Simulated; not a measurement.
# AgCl(001) slab, 2 layers: from the cell to its phonons

Aim: the phonons of AgCl(001) slab, 2 layers at a cell relaxed beforehand at this level. After the zone centre comes a 4×4×1 q mesh on a 8×8×1 k mesh.

Method: DFT LDA, scalar-relativistic, plane waves, PAW; PAW set soft_1.

Report form: the programs' logs are mostly left out.

## (1) The structure

The cell holds 4 atoms: 2 Ag and 2 Cl. Its edges and angles: a = 3.502 Å, b = 3.502 Å, c = 31.139 Å, α = 90.0°, β = 90.0°, γ = 90.0°. Vacuum lies along c.

## (2) Zone-centre response

The cell comes from relaxations at this level that are not shown. The zone centre comes first: it holds the modes that light can see, as far as symmetry allows. The response to a homogeneous field gives the Born charges and the dielectric tensor.

input.yaml reads:

```yaml
crystal:
  lattice:
    - [2.4765125079, 2.4765125079, 0.0]
    - [-2.4765125079, 2.4765125079, 0.0]
    - [0.0, 0.0, 31.138867113]
  atoms:
    - { symbol: Ag, position: [0.0, 0.0, 0.22859081] }
    - { symbol: Ag, position: [0.5, 0.5, 0.2780107932] }
    - { symbol: Cl, position: [0.5, 0.5, 0.1943477876] }
    - { symbol: Cl, position: [0.0, 0.0, 0.3122538156] }
  periodic: [true, true, false]
kpoints:
  mp_grid: { grid: [8, 8, 1] }
hamiltonian:
  xc: lda
  pseudopotentials: { kind: paw, paw: { folder: soft_1 }, xc_functional: pbe }
scf:
  occupations: { method: fixed }
output:
  eigenvalues: true
phonons:
  method: dfpt
  dielectric: true
```

Started as:

```console
$ dft run input.yaml --threads 8 --pin off --max-ram 16384MiB --backend cpu --events-out ev --progress --plain --runs-dir out
```

Run time: 63 s. Hardware: 8 threads of Arm Neoverse V1, shared host; peak memory 1.7 GiB.

Numbers from this step:

- gap on the k-mesh: 1.384 eV
- sum-rule residual before enforcement: 7.53e-5 eV/Å²
- miss of the charge sum rule: 0.003380 e
- estimated error of the dielectric tensor: 0.003963
- estimated error of the Born charges: 0.02095 e
- point group: 4/mmm
- area per atom: 3.067 Å²
- highest optical mode at the zone centre (no LO-TO term): 209.6 cm⁻¹
- lowest optical zone-centre mode: 39.77 cm⁻¹
- largest Born charge (third of the trace): 1.028 e

Without the LO-TO term. Patterns of degenerate modes are one choice out of their space. The modes at Γ (shares of kinetic energy by element, %):

| mode | frequency (cm⁻¹) | symmetry | Ag % | Cl % |
| --- | --- | --- | --- | --- |
| 1 | 0.0 | acoustic | 75 | 25 |
| 2 | 0.0 | acoustic | 75 | 25 |
| 3 | 0.0 | acoustic | 75 | 25 |
| 4 | 39.8 | Eg | 58 | 42 |
| 5 | 39.8 | Eg | 58 | 42 |
| 6 | 82.1 | A1g | 97 | 3 |
| 7 | 90.8 | Eu | 25 | 75 |
| 8 | 90.8 | Eu | 25 | 75 |
| 9 | 134.9 | Eg | 42 | 58 |
| 10 | 134.9 | Eg | 42 | 58 |
| 11 | 194.8 | A2u | 25 | 75 |
| 12 | 209.6 | A1g | 3 | 97 |

Displacements in mode 5 (39.8 cm⁻¹), the largest set to 1:
```
Ag1 -0.02  0.68  0.00
Ag2  0.02 -0.68  0.00
Cl3 -0.03  1.00  0.00
Cl4  0.03 -1.00  0.00
```

Displacements in mode 7 (90.8 cm⁻¹), the largest set to 1:
```
Ag1  0.00 -0.33  0.00
Ag2  0.00 -0.33  0.00
Cl3  0.00  1.00  0.00
Cl4  0.00  1.00  0.00
```

High-frequency dielectric tensor, averaged over the cell of height 31.1 Å or as lengthened by the program, vacuum included. Tensor:

|  | x | y | z |
| --- | --- | --- | --- |
| x | 1.918 | 0 | 0 |
| y | 0 | 1.918 | 0 |
| z | 0 | 0 | 1.16 |

Born charge (rows field, columns displacement) (e), principal values of the symmetric part by kind of site:

| atom | atoms with these values | low | middle | high | mean |
| --- | --- | --- | --- | --- | --- |
| Ag1 | 2 | 0.22 | 1.43 | 1.43 | 1.03 |
| Cl3 | 2 | -1.43 | -1.43 | -0.22 | -1.03 |

In full for Cl3:

```
-1.43  0.00  0.00
 0.00 -1.43  0.00
 0.00  0.00 -0.22
```

Transverse modes. Infrared lines, with heights relative to the strongest:

| position (cm⁻¹) | label | relative intensity |
| --- | --- | --- |
| 40 | Eg | 0.0 |
| 82 | A1g | 0.0 |
| 91 | Eu | 100 |
| 135 | Eg | 0.0 |
| 195 | A2u | 1.1 |
| 210 | A1g | 0.0 |

Before it was imposed, the acoustic sum rule was missed by 7.5e-5 eV/Å² and the charge sum rule by 0.0034 e. Small misses are needed for a sound result but don't prove that mesh and cutoff are converged. The lowest optical mode is real, 39.8 cm⁻¹.

## (3) Response at finite wavevector

Stability and thermal properties need the whole zone. Linear response on a 4×4×1 q mesh gives force constants as far as a supercell of that size would, and the tensors from the zone-centre run are typed in so that the long-range dipole term is interpolated apart.

This step: DFT LDA, scalar-relativistic, plane waves, PAW.

input.yaml, the sections that differ from step 2:

```yaml
phonons:
  method: dfpt
  qmesh: [4, 4, 1]
  temperatures: { t_max: 1000, t_step: 50 }
  qpath:
    path: [[0.0, 0.0, 0.0], [0.0, 0.5, 0.0], [0.5, 0.5, 0.0], [0.0, 0.0, 0.0]]
    npoints: 10
  non_analytic_term:
    high_frequency_dielectric_tensor: [[1.9181, 0.0, 0.0], [0.0, 1.9181, 0.0], [0.0, 0.0, 1.1599]]
    born_effective_charges:
      - { species: Ag, tensor: [[1.4328, 0.0, 0.0], [0.0, 1.4328, 0.0], [0.0, 0.0, 0.2173]] }
      - { species: Ag, tensor: [[1.4328, 0.0, 0.0], [0.0, 1.4328, 0.0], [0.0, 0.0, 0.2173]] }
      - { species: Cl, tensor: [[-1.4328, 0.0, 0.0], [0.0, -1.4328, 0.0], [0.0, 0.0, -0.2173]] }
      - { species: Cl, tensor: [[-1.4328, 0.0, 0.0], [0.0, -1.4328, 0.0], [0.0, 0.0, -0.2173]] }
    source: "zone-centre run at this cell"
# crystal, kpoints, hamiltonian, scf, output: as in step 2
```

Wall time 0.13 s (8 threads); peak memory 0.14 GiB.

The input was rejected at the start.

The program's message: “Error: invalid value for `phonons.non_analytic_term`: in a vacuum only a neutral sheet or wire takes such a term, with phonons.isolated: true”

## (4) The dispersion

Edit input.yaml of step 3 so:

```diff
@@ -21,3 +21,3 @@
 phonons:
-  method: dfpt
+  method: fd
   qmesh: [4, 4, 1]
```

The job ended after 0.16 s (8 threads; peak memory 0.14 GiB).

The program refused the input before any cycle.

The program's message: “Error: invalid value for `phonons.non_analytic_term`: in a vacuum only a neutral sheet or wire takes such a term, with phonons.isolated: true”

## (5) The dispersion

Stability and thermal properties need the whole zone. Linear response on a 4×4×1 q mesh gives force constants as far as a supercell of that size would.

This step: DFT LDA, scalar-relativistic, plane waves, PAW; PAW set soft_1.

input.yaml, the sections that differ from step 4:

```yaml
phonons:
  method: dfpt
  dielectric: false
  qmesh: [4, 4, 1]
  temperatures: { t_max: 1000, t_step: 50 }
  qpath:
    path: [[0.0, 0.0, 0.0], [0.0, 0.5, 0.0], [0.5, 0.5, 0.0], [0.0, 0.0, 0.0]]
    npoints: 10
# crystal, kpoints, hamiltonian, scf, output: as in step 4
```

Run time: 6.1 min. Hardware: 8 threads; peak memory 2.3 GiB; 46 min of CPU time.

Symmetry leaves 6 wavevectors to solve. The lowest mode among them, the acoustic zeros apart, lies at q = (0, -0.5, 0) and is imaginary, 73.4i cm⁻¹, so the energy falls along it.

## (6) What came out

* space group (within 0.01 Å): P4/nmm
* area per atom: 3.07 Å²
* gap on the k-mesh: 1.38 eV
* highest optical mode at the zone centre (no LO-TO term): 210 cm⁻¹
* lowest optical zone-centre mode: 39.8 cm⁻¹
* largest Born charge (third of the trace): 1.03 e
* lowest mode on the q mesh (acoustic modes at Γ apart): -73.4 cm⁻¹
* highest frequency on the path or at a solved wavevector: 212 cm⁻¹
* imaginary modes on the 4×4×1 q mesh: yes

Modes are clearly imaginary (beyond 10i cm⁻¹) at 2 of the 6 irreducible wavevectors, most at q = (0, -0.5, 0) (73.4i cm⁻¹), so this structure is not a minimum of the energy. Without the field, the optical modes at Γ span 40 to 210 cm⁻¹. The highest mode in this list at Γ, 209.6 cm⁻¹, is mostly motion of Cl (97 % of the kinetic energy). The strongest infrared line is at 91 cm⁻¹. In a sheet or slab the interpolated bending branch near Γ is rough, since the rotational sum rule isn't imposed. The interpolation holds no dipole term, so the longitudinal optical branches lack the steep rise from Γ that a polar sheet shows. Dielectric tensors refer to the cell with its vacuum. The PAW files were made for PBE and serve the other functionals too. The starting cell was built on a prototype and not taken from a measurement. These are harmonic frequencies at zero temperature: anharmonic shifts, linewidths and thermal expansion are left out.

[Logs are printed without paths, hosts, clocks, repeated set-up lines and the standing remarks that a program may print on its own settings, such as how far it seeks lower states.]

[Hosts, paths, dates, database ids (printed as entryN), source tags and the programs' standing remarks are cut or masked in the printed files.]
